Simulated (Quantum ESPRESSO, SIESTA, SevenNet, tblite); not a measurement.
# Bulk modulus two ways: random wurtzite alloy of AlN and GaN (72 atoms), tblite GFN1-xTB

The cell holds 72 atoms (18 Ga, 36 N and 18 Al). Recipe: wurtzite AlN, 3 x 3 x 2 conventional cells, 18 of 36 Al sites given to Ga at random (x = 0.500), lattice by Vegard's rule (a = 3.151 Å, c = 5.083 Å); not relaxed, displaced by a Gaussian of 0.02 Å. Then the atoms were relaxed with SevenNet 0 in the fixed cell.

Calculated with tblite 0.8.0: tblite GFN1-xTB, tight binding with its own dispersion term; k-points Γ. The cell is scaled evenly by ±3 % in volume, and SevenNet 0 relaxes the atoms at each volume before the single point.

```
volume (Å³/atom)  energy less the middle row's (meV/atom)  pressure (GPa)
          10.597                                   49.132          27.174
          10.924                                    0.000          21.038
          11.252                                  -37.587          15.769
```

**Question.** Find the bulk modulus at the middle volume from the pressures and from the energies, and check the printed pressure against the slope of the energy (1 meV/Å³ = 0.16022 GPa).

Worked:

The step is h = 0.3277 Å³. From pressures: B = −V dP/dV = 10.924 × (27.174 − (15.769)) / (2 × 0.3277) = 190 GPa.

From energies: B = V d²E/dV² = 10.924 × (49.132 + (-37.587)) / 0.3277² = 1174 meV/Å³ = 188 GPa.

Slope: P = −dE/dV = −(-37.587 − (49.132)) / (2 × 0.3277) = 132 meV/Å³ = 21.20 GPa, against 21.04 GPa printed.

The two moduli agree within 1 %.

A central difference over ±3 % overstates P by about B(1 + B′)(0.03)²/6, some 0.14 GPa for B′ = 4. The atoms follow SevenNet 0, so this level's forces do work along the path, which enters the energies but not the printed pressures.

Limits: three points, a static cell at zero temperature, the cell shape held; the modulus is that at 21.0 GPa, not at zero pressure.

Measured cost of this study's runs, whether or not they are used above (AlGaN2, 72 atoms), on shared hosts:

| program | run | level | k-mesh | hardware | runs | wall time |
| --- | --- | --- | --- | --- | --- | --- |
| tblite | single point | GFN1-xTB | 1×1×1 | 1 thread of Arm Neoverse V2 | 3 | 6.3 to 6.4 s each |

[Logs are printed without paths, hosts, clocks, repeated set-up lines and the standing remarks that a program may print on its own settings, such as how far it seeks lower states.]

[Hosts, paths, dates, database ids (printed as entryN), source tags and the programs' standing remarks are cut or masked in the printed files.]

[This study's Quantum ESPRESSO runs used version 7.5.]
